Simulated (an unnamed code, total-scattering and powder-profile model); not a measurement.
**What does this PDF say?**

The sample is crystalline BiP. G(r) = 4πr[ρ(r) − ρ₀] is calculated in real space: each pair gives a Gaussian of variance (Ui + Uj)(1 − δ₂/r² + Qbroad²r²) and weight bi bj/⟨b⟩², damped by exp(−(Qdamp r)²/2) and cut at Qmax. Settings: neutron weights, Uiso Bi 0.0049, P 0.0082 Å², Qmax 35 Å⁻¹, Qdamp 0.017 Å⁻¹, Qbroad 0.01 Å⁻¹, δ₂ 2.5 Å², r up to 12.0 Å.

r in Å, G in Å⁻²: 1.00 -0.5, 1.20 -0.6, 1.40 -0.7, 1.60 -0.8, 1.80 -0.9, 2.00 -1.0, 2.20 -1.1, 2.40 -1.2, 2.60 -1.3, 2.80 2.0, 3.00 4.4, 3.20 -1.5, 3.40 -1.7, 3.60 -1.8, 3.80 -1.9, 4.00 2.6, 4.20 8.0, 4.40 -1.8, 4.60 -2.3, 4.80 -2.1, 5.00 2.0, 5.20 -0.1, 5.40 -2.7, 5.60 -2.6, 5.80 0.9, 6.00 -1.6, 6.20 -3.0, 6.40 2.3, 6.60 7.3, 6.80 -2.5, 7.00 0.3, 7.20 9.3, 7.40 -2.6, 7.60 -3.8, 7.80 -3.9, 8.00 -3.8, 8.20 0.5, 8.40 -1.4, 8.60 -0.8, 8.80 6.6, 9.00 -2.3, 9.20 4.7, 9.40 -0.8, 9.60 0.7, 9.80 0.7, 10.00 -3.3, 10.20 -2.4, 10.40 -1.8, 10.60 1.5, 10.80 1.9, 11.00 9.6, 11.20 -4.5, 11.40 -5.6, 11.60 -4.4, 11.80 -3.6, 12.00 5.3

**Question.** Assign the peaks at low r and give the coordination.

| maximum (Å) | G (Å⁻²) | heaviest pairs near it |
| --- | --- | --- |
| 2.92 | 6.5 | Bi–P 2.925 Å, 6 per Bi on average |
| 4.14 | 10.5 | Bi–Bi 4.137 Å, 12 per Bi on average; P–P 4.137 Å, 12 per P on average |

Weights bi bj/⟨b⟩² an atom pair: Bi–Bi 1.56, Bi–P 0.94, P–P 0.56.

Below the shortest distance G follows −4πρ₀r with ρ₀ = 0.0400 Å⁻³, a slope of -0.502 Å⁻³. The cut at Qmax adds ripples of period 2π/Qmax = 0.18 Å.

The structure:

Space group Fm-3m (no. 225), a = 5.8500 Å.

| site | atom | x | y | z |
| --- | --- | --- | --- | --- |
| 4b | Bi | 1/2 | 0 | 0 |
| 4a | P | 0 | 0 | 0 |

The structure is made up (other elements in a known structure type) and was relaxed with DFT (PBE) in that symmetry; it need not be stable.

The run (unnamed code, cell relaxation, PBE, BiP, 2 atoms, k-mesh 8×8×8, cutoff 420 eV) took 1.2 s on 4 threads of Intel Xeon Platinum 8488C (Sapphire Rapids), shared host.

[A formula made up here can match a known compound.]
